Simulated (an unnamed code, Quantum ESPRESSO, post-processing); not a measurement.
# Hf2CS2 MXene, 1 layer in a field-effect set-up, part 6 of 8

Wanted: induced charge and band edges of Hf2CS2 MXene, 1 layer beside a charged plate.

Quantum ESPRESSO 7.5; plane-wave DFT, PBE, GBRV ultrasoft pseudopotentials; geometry by the unnamed code with PAW datasets.

So far. Step 8 (Valence density): The density integrates to 40.037 electrons, as the 40.04 of the input ask. Step 14 (Band structure: charge 0.0375 e against a gate): By band count these two levels touch or overlap: there is no gap, and they are no band edges.

### Step 16. Ground state: charge -0.0937 e against a gate

Input file g3.in:

```
&control
  prefix = 'g3'
  outdir = './out'
  pseudo_dir = './pseudo'
  calculation = 'scf'
  tprnfor = .true.
  tefield = .true.
  dipfield = .true.
  gate = .true.
/
&system
  ibrav = 0
  nat = 5
  ntyp = 3
  ecutwfc = 40
  ecutrho = 200
  occupations = 'smearing'
  smearing = 'fd'
  degauss = 0.004
  edir = 3
  emaxpos = 0.193526
  eopreg = 0.01
  eamp = 0.0
  zgate = 0.205526
  block = .true.
  block_1 = 0.134655
  block_2 = 0.276397
  block_height = 2.0
  tot_charge = -0.0937
  nbnd = 26
/
&electrons
  conv_thr = 1e-07
  mixing_beta = 0.4
  electron_maxstep = 120
  mixing_mode = 'local-TF'
  startingpot = 'file'
/
ATOMIC_SPECIES
  S   32.0600  s_pbe_v1.4.uspp.F.UPF
  Hf  178.4900  hf_pbe_v1.uspp.F.UPF
  C   12.0110  c_pbe_v1.2.uspp.F.UPF
CELL_PARAMETERS angstrom
  3.43759458610820 0.00000000000000 -0.00000000000000
  -1.71879729305410 2.97704423948155 -0.00000000000000
  -0.00000000000000 -0.00000000000000 28.22029853050000
ATOMIC_POSITIONS crystal
  S   0.333333333333 0.666666666667 0.398023980849
  Hf  0.666666666667 0.333333333333 0.453102098691
  C   -0.000000000000 -0.000000000000 0.499999999186
  Hf  0.333333333333 0.666666666667 0.546897901573
  S   0.666666666667 0.333333333333 0.601976019701
K_POINTS automatic
  12 12 1 0 0 0
```

On the command line:

```sh
$ cp -r out/g2.save out/g3.save
$ OMP_NUM_THREADS=1 mpirun -n 4 pw.x -nk 4 -in g3.in > g3.out
```

Log:

```text
[banner, memory and clock lines left out]
Program PWSCF v.7.5 starts
[...]
Message from routine setup:
[...]
number of electrons       =        40.09
     number of Kohn-Sham states=           26
     kinetic-energy cutoff     =      40.0000  Ry
     charge density cutoff     =     200.0000  Ry
[...]
number of k points=    19  Fermi-Dirac smearing, width (Ry)=  0.0040
[...]
Dense  grid:    93235 G-vectors     FFT dimensions: (  30,  30, 243)
[...]
The initial density is read from file :
[...]
negative rho (up, down):  2.224E-01 0.000E+00
[...]
Starting wfcs are   38 randomized atomic wfcs
[...]
negative rho (up, down):  2.708E-01 0.000E+00
[...]
estimated scf accuracy    <      18.33146025 Ry
[...]
negative rho (up, down):  2.624E-01 0.000E+00
[...]
estimated scf accuracy    <       0.44553752 Ry
[...]
negative rho (up, down):  2.483E-01 0.000E+00
[...]
estimated scf accuracy    <       0.23622665 Ry
[...]
negative rho (up, down):  2.466E-01 0.000E+00
[...]
estimated scf accuracy    <       0.01913128 Ry
[...]
negative rho (up, down):  2.409E-01 0.000E+00
[...]
estimated scf accuracy    <       0.02257695 Ry
[...]
negative rho (up, down):  2.409E-01 0.000E+00
[...]
estimated scf accuracy    <       0.01788739 Ry
[...]
negative rho (up, down):  2.385E-01 0.000E+00
[...]
estimated scf accuracy    <       0.00961352 Ry
[...]
negative rho (up, down):  2.374E-01 0.000E+00
[...]
estimated scf accuracy    <       0.00240842 Ry
[...]
negative rho (up, down):  2.353E-01 0.000E+00
[...]
estimated scf accuracy    <       0.00120225 Ry
[...]
negative rho (up, down):  2.324E-01 0.000E+00
[...]
estimated scf accuracy    <       0.00105118 Ry
[...]
negative rho (up, down):  2.310E-01 0.000E+00
[...]
estimated scf accuracy    <       0.00173683 Ry
[...]
negative rho (up, down):  2.262E-01 0.000E+00
[...]
estimated scf accuracy    <       0.00037293 Ry
[...]
negative rho (up, down):  2.242E-01 0.000E+00
[...]
estimated scf accuracy    <       0.00056687 Ry
[...]
negative rho (up, down):  2.238E-01 0.000E+00
[...]
estimated scf accuracy    <       0.00044900 Ry
[...]
negative rho (up, down):  2.232E-01 0.000E+00
[...]
estimated scf accuracy    <       0.00011632 Ry
[...]
negative rho (up, down):  2.223E-01 0.000E+00
[...]
estimated scf accuracy    <       0.00002790 Ry
[...]
negative rho (up, down):  2.222E-01 0.000E+00
[...]
estimated scf accuracy    <       0.00001287 Ry
[...]
negative rho (up, down):  2.218E-01 0.000E+00
[...]
estimated scf accuracy    <       0.00000901 Ry
[...]
negative rho (up, down):  2.217E-01 0.000E+00
[...]
estimated scf accuracy    <       0.00000180 Ry
[...]
negative rho (up, down):  2.217E-01 0.000E+00
[...]
estimated scf accuracy    <       0.00000043 Ry
[...]
negative rho (up, down):  2.217E-01 0.000E+00
[...]
estimated scf accuracy    <       0.00000013 Ry
[...]
negative rho (up, down):  2.216E-01 0.000E+00
[...]
Total length         52.7953 bohr
[...]
estimated scf accuracy    <       0.00000031 Ry
[...]
negative rho (up, down):  2.216E-01 0.000E+00
[...]
Computed dipole along edir(3) :
[...]
Dipole               -0.7956 Ry au,         -2.0221 Debye
        Dipole field         -0.0051 Ry au,
        Potential amp.        0.5416 Ry
        Total length         52.7953 bohr
[...]
the Fermi energy is    -0.4521 ev
!    total energy              =    -389.52586149 Ry
     estimated scf accuracy    <       0.00000003 Ry
     smearing contrib. (-TS)   =      -0.00051914 Ry
     internal energy E=F+TS    =    -389.52534235 Ry
[...]
one-electron contribution =   -2867.68814455 Ry
     hartree contribution      =    1435.99889485 Ry
     xc contribution           =    -172.10376764 Ry
     ewald contribution        =    1228.21046939 Ry
     electric field correction =       0.00408106 Ry
     gate field correction     =     -13.94687546 Ry
     convergence has been achieved in  23 iterations
     negative rho (up, down):  2.216E-01 0.000E+00
[...]
Total force =     0.017996     Total SCF correction =     0.000437
[...]
```

Read from the output:

- Fermi energy: -0.4521 eV

### Step 17. Valence density

Input file g3.rho.in:

```
&inputpp
  prefix = 'g3'
  outdir = './out'
  filplot = 'g3.rho.dat'
  plot_num = 0
/
```

On the command line:

```sh
$ OMP_NUM_THREADS=1 mpirun -n 4 pp.x -in g3.rho.in > g3.rho.out
```

Read from the output:

| Item | Value |
| --- | --- |
| electrons by integration | 40.09 e |

### Step 18. Electrostatic potential

Input file g3.pot.in:

```
&inputpp
  prefix = 'g3'
  outdir = './out'
  filplot = 'g3.pot.dat'
  plot_num = 11
/
```

On the command line:

```sh
$ OMP_NUM_THREADS=1 mpirun -n 4 pp.x -in g3.pot.in > g3.pot.out
```

Each curve counts from the Fermi level of its own run.

The runs together. Potential energy against z:

```csv
z (Å),3.7×10¹³ electrons per cm² (eV),3.7×10¹³ holes per cm² (eV),9.2×10¹³ electrons per cm² (eV)
0,6.19,6.25,6.16
1,6.19,6.25,6.16
2,6.19,6.25,6.16
3,6.19,6.25,6.16
4,25.5,25.5,25.4
5,33.4,33.5,33.4
6,30.5,36.3,26.3
7,31.2,35.7,27.9
8,4.63,7.78,2.35
9,5.25,7.10,3.95
10,4.99,5.69,4.49
11,-8.04,-7.82,-8.22
12,-5.06,-4.90,-5.20
13,-5.86,-5.75,-5.95
14,-6.93,-6.87,-6.96
15,-5.86,-5.80,-5.90
16,-5.57,-5.51,-5.59
17,-10.3,-10.2,-10.3
18,4.43,4.49,4.40
19,6.11,6.17,6.08
20,6.18,6.24,6.15
21,6.19,6.24,6.15
22,6.19,6.25,6.16
23,6.19,6.25,6.16
24,6.19,6.25,6.16
25,6.19,6.25,6.16
26,6.19,6.25,6.16
27,6.19,6.25,6.16
28,6.19,6.25,6.16
```

### Step 19. Band structure: charge -0.0937 e against a gate

Input file g3.bands.in:

```
&control
  prefix = 'g3.bands'
  outdir = './out'
  pseudo_dir = './pseudo'
  calculation = 'bands'
  tefield = .true.
  dipfield = .true.
  gate = .true.
/
&system
  ibrav = 0
  nat = 5
  ntyp = 3
  ecutwfc = 40
  ecutrho = 200
  occupations = 'smearing'
  smearing = 'fd'
  degauss = 0.004
  edir = 3
  emaxpos = 0.193526
  eopreg = 0.01
  eamp = 0.0
  zgate = 0.205526
  block = .true.
  block_1 = 0.134655
  block_2 = 0.276397
  block_height = 2.0
  tot_charge = -0.0937
  nbnd = 26
/
&electrons
  conv_thr = 1e-07
  mixing_beta = 0.4
  electron_maxstep = 120
  mixing_mode = 'local-TF'
/
ATOMIC_SPECIES
  S   32.0600  s_pbe_v1.4.uspp.F.UPF
  Hf  178.4900  hf_pbe_v1.uspp.F.UPF
  C   12.0110  c_pbe_v1.2.uspp.F.UPF
CELL_PARAMETERS angstrom
  3.43759458610820 0.00000000000000 -0.00000000000000
  -1.71879729305410 2.97704423948155 -0.00000000000000
  -0.00000000000000 -0.00000000000000 28.22029853050000
ATOMIC_POSITIONS crystal
  S   0.333333333333 0.666666666667 0.398023980849
  Hf  0.666666666667 0.333333333333 0.453102098691
  C   -0.000000000000 -0.000000000000 0.499999999186
  Hf  0.333333333333 0.666666666667 0.546897901573
  S   0.666666666667 0.333333333333 0.601976019701
K_POINTS crystal_b
4
  0.0000000000 0.0000000000 0.0000000000 14
  0.5000000000 0.0000000000 0.0000000000 14
  0.3333333333 0.3333333333 0.0000000000 14
  0.0000000000 0.0000000000 0.0000000000 1
```

On the command line:

```sh
$ cp -r out/g3.save out/g3.bands.save
$ cp out/g3.xml out/g3.bands.xml
$ OMP_NUM_THREADS=1 mpirun -n 4 pw.x -nk 4 -in g3.bands.in > g3.bands.out
```

Log:

```text
[banner, memory and clock lines left out]
Program PWSCF v.7.5 starts
[citation notice left out]

[...]
Message from routine setup:
[...]
bravais-lattice index     =            0
     lattice parameter (alat)  =       6.4961  a.u.
     unit-cell volume          =    1948.9386 (a.u.)^3
     number of atoms/cell      =            5
     number of atomic types    =            3
     number of electrons       =        40.09
     number of Kohn-Sham states=           26
     kinetic-energy cutoff     =      40.0000  Ry
     charge density cutoff     =     200.0000  Ry
     Exchange-correlation= SLA  PW   PBE  PBE
                           (   1   4   3   4   0   0   0)

[...]
PseudoPot. # 1 for S  read from file:
     ./pseudo/s_pbe_v1.4.uspp.F.UPF
     Pseudo is Ultrasoft + core correction, Zval =  6.0
     Generated by new atomic code, or converted to UPF format
     Using radial grid of  907 points,  6 beta functions with:
                l(1) =   0
                l(2) =   0
                l(3) =   1
                l(4) =   1
                l(5) =   2
                l(6) =   2
     Q(r) pseudized with  8 coefficients,  rinner =    1.300   1.300   1.300
                                                       1.300   1.300

     PseudoPot. # 2 for Hf read from file:
     ./pseudo/hf_pbe_v1.uspp.F.UPF
     Pseudo is Ultrasoft + core correction, Zval = 12.0
     Generated by new atomic code, or converted to UPF format
     Using radial grid of  921 points,  8 beta functions with:
                l(1) =   0
                l(2) =   0
                l(3) =   0
                l(4) =   1
                l(5) =   1
                l(6) =   2
                l(7) =   2
                l(8) =   3
     Q(r) pseudized with  6 coefficients,  rinner =    1.200   1.200   1.200
                                                       1.200   1.200   1.200
                                                       1.200

     PseudoPot. # 3 for C  read from file:
     ./pseudo/c_pbe_v1.2.uspp.F.UPF
     Pseudo is Ultrasoft + core correction, Zval =  4.0
     Generated by new atomic code, or converted to UPF format
     Using radial grid of  721 points,  4 beta functions with:
                l(1) =   0
                l(2) =   0
                l(3) =   1
                l(4) =   1
     Q(r) pseudized with  8 coefficients,  rinner =    1.100   1.100   1.100

     atomic species   valence    mass     pseudopotential
     S                 6.00    32.06000     S ( 1.00)
     Hf               12.00   178.49000     Hf( 1.00)
     C                 4.00    12.01100     C ( 1.00)

      6 Sym. Ops. (no inversion) found

                                    s                        frac. trans.

      isym =  1     identity

 cryst.   s( 1) = (     1          0          0      )
                  (     0          1          0      )
                  (     0          0          1      )

 cart.    s( 1) = (  1.0000000 -0.0000000  0.0000000 )
                  (  0.0000000  1.0000000  0.0000000 )
                  (  0.0000000  0.0000000  1.0000000 )

      isym =  2     120 deg rotation - cryst. axis [0,0,1]

 cryst.   s( 2) = (     0          1          0      )
                  (    -1         -1          0      )
                  (     0          0          1      )

 cart.    s( 2) = ( -0.5000000 -0.8660254  0.0000000 )
                  (  0.8660254 -0.5000000  0.0000000 )
                  (  0.0000000  0.0000000  1.0000000 )

      isym =  3     120 deg rotation - cryst. axis [0,0,-1]

 cryst.   s( 3) = (    -1         -1          0      )
                  (     1          0          0      )
                  (     0          0          1      )

 cart.    s( 3) = ( -0.5000000  0.8660254  0.0000000 )
                  ( -0.8660254 -0.5000000  0.0000000 )
                  (  0.0000000  0.0000000  1.0000000 )

      isym =  4     inv. 180 deg rotation - cart. axis [1,0,0]

 cryst.   s( 4) = (    -1          0          0      )
                  (     1          1          0      )
                  (     0          0          1      )

 cart.    s( 4) = ( -1.0000000  0.0000000  0.0000000 )
                  (  0.0000000  1.0000000  0.0000000 )
                  (  0.0000000  0.0000000  1.0000000 )

      isym =  5     inv. 180 deg rotation - cryst. axis [0,1,0]

 cryst.   s( 5) = (     1          1          0      )
                  (     0         -1          0      )
                  (     0          0          1      )

 cart.    s( 5) = (  0.5000000  0.8660254  0.0000000 )
                  (  0.8660254 -0.5000000  0.0000000 )
                  (  0.0000000  0.0000000  1.0000000 )

      isym =  6     inv. 180 deg rotation - cryst. axis [1,1,0]

 cryst.   s( 6) = (     0         -1          0      )
                  (    -1          0          0      )
                  (     0          0          1      )

 cart.    s( 6) = (  0.5000000 -0.8660254  0.0000000 )
                  ( -0.8660254 -0.5000000  0.0000000 )
                  (  0.0000000  0.0000000  1.0000000 )

[...]
number of k points=    43  Fermi-Dirac smearing, width (Ry)=  0.0040
[...]
Dense  grid:    93235 G-vectors     FFT dimensions: (  30,  30, 243)

     Smooth grid:    66485 G-vectors     FFT dimensions: (  27,  27, 216)

     Adding charged plate to compensate the charge of the system - add_gatefield
     see PRB 89, 245406 (2014), works only for 2D systems perpendicular to z
                                i.e. 3rd lattice vector is (0,0,c)

        prefactor of the potential in [Ha a.u.]:    -0.016109
               position of the gate within cell:     0.20553
         ion-gate + gate-gate contribution to the total energy:   -13.946875
                         gate-gate contribution:     0.013416

        Adding potential to prevent charge spilling into region of the gate
        Potential is linearly increased and decreased within the first/last eopreg of block_size
        block_size =  0.14174 in units of unit cell length
        block_height =  2.00000 in Ry

     Check: negative core charge=   -0.000014

     The potential is recalculated from file :
     ./out/g3.bands.save/charge-density

     negative rho (up, down):  2.216E-01 0.000E+00

     Adding external electric field

     Computed dipole along edir(3) :
        Elec. dipole         -2.7413 Ry au,         -6.9677 Debye
        Ion. dipole          -2.7464 Ry au,         -6.9807 Debye
        Dipole               -0.7956 Ry au,         -2.0221 Debye
        Dipole field         -0.0051 Ry au,

        Potential amp.        0.5416 Ry
        Total length         52.7953 bohr

     Starting wfcs are   38 randomized atomic wfcs

     Band Structure Calculation
     Davidson diagonalization with overlap

     Computing kpt #:     1  of    11 on this pool

     Computing kpt #:     2  of    11 on this pool

     Computing kpt #:     3  of    11 on this pool

     Computing kpt #:     4  of    11 on this pool

     Computing kpt #:     5  of    11 on this pool

     Computing kpt #:     6  of    11 on this pool

     Computing kpt #:     7  of    11 on this pool

     Computing kpt #:     8  of    11 on this pool

     Computing kpt #:     9  of    11 on this pool

     Computing kpt #:    10  of    11 on this pool

     Computing kpt #:    11  of    11 on this pool

     ethr =  2.49E-10,  avg # of iterations = 62.7

     End of band structure calculation

          k = 0.0000 0.0000 0.0000 (  8447 PWs)   bands (ev):

   -62.1175 -62.0194 -30.9413 -30.6678 -30.6678 -30.6417 -30.5629 -30.5629
   -13.5204 -13.1193 -10.5789  -5.6908  -3.5295  -3.2256  -3.2256  -1.8339
    -1.8339  -1.2192  -0.1268  -0.1268   1.1023   1.1023   1.3492   2.8441
     2.9305   2.9305

          k = 0.0357 0.0206 0.0000 (  8431 PWs)   bands (ev):

   -62.1173 -62.0192 -30.9400 -30.6747 -30.6689 -30.6392 -30.5666 -30.5637
   -13.5039 -13.1078 -10.5770  -5.6662  -3.6345  -3.2154  -3.1169  -1.9663
    -1.8354  -1.1422  -0.2908  -0.2052   1.1129   1.1805   1.3980   2.8815
     2.9299   2.9534

[...]
```

Read from the output:

```
valence top, on the run's zero       : -0.1268 eV
conduction bottom, on the run's zero : -0.7262 eV
```

Band numbers count within the set of bands kept for display. Electronic bands along the path, in eV, zero at the Fermi level; # counts the bands kept:

```csv
point,#6,#7,#8,#9,#10,#11,#12,#13
Γ,-1.38,-0.77,0.33,0.33,1.55,1.55,1.80,3.30
halfway,-1.93,-1.58,-0.88,-0.77,0.43,2.93,3.04,3.08
M,-2.65,-1.74,-1.30,-0.75,-0.27,2.69,4.58,4.83
halfway,-2.57,-2.25,-2.16,-1.52,1.05,3.50,3.85,4.06
K,-2.58,-2.26,-2.18,-2.12,2.80,2.80,2.87,4.56
halfway,-2.01,-1.79,-1.61,-1.08,1.55,1.69,3.62,4.04
Γ,-1.38,-0.77,0.33,0.33,1.55,1.55,1.80,3.30
```

By band count these two levels touch or overlap: there is no gap, and they are no band edges.

### Step 20. Induced charge

Planar mean against z:

```csv
z (Å),planar mean (e/Å³)
6,-2.9e-7
7,-3.7e-6
8,9.4e-5
9,0.00111
10,0.00520
11,0.00185
12,-1.9e-4
13,7.8e-5
14,6.8e-4
15,-3.8e-4
16,1.7e-4
17,2.1e-4
18,-8.2e-5
19,-1.2e-5
20,-1.5e-6
21,-1.8e-7
```

Table of running integral, electrons below z by z:

```csv
z (Å),"running integral, electrons below z (e/Å²)"
6,-1.3e-7
7,-1.7e-6
8,1.8e-5
9,5.4e-4
10,0.00363
11,0.00815
12,0.00917
13,0.00852
14,0.00899
15,0.00917
16,0.00902
17,0.00921
18,0.00919
19,0.00916
20,0.00916
21,0.00916
22,0.00916
23,0.00916
24,0.00916
25,0.00916
26,0.00916
27,0.00916
28,0.00916
```

(Continued in part 7 of 8.)

[Logs are printed without paths, hosts, clocks, repeated set-up lines and the standing remarks that a program may print on its own settings, such as how far it seeks lower states.]

[Hosts, paths, dates, database ids (printed as entryN), source tags and the programs' standing remarks are cut or masked in the printed files.]

[Maps of the electrostatic potential energy from the unnamed code leave out the sawtooth potential of an applied field or a dipole correction, so their vacuum need not be flat; planar profiles and work functions include it.]
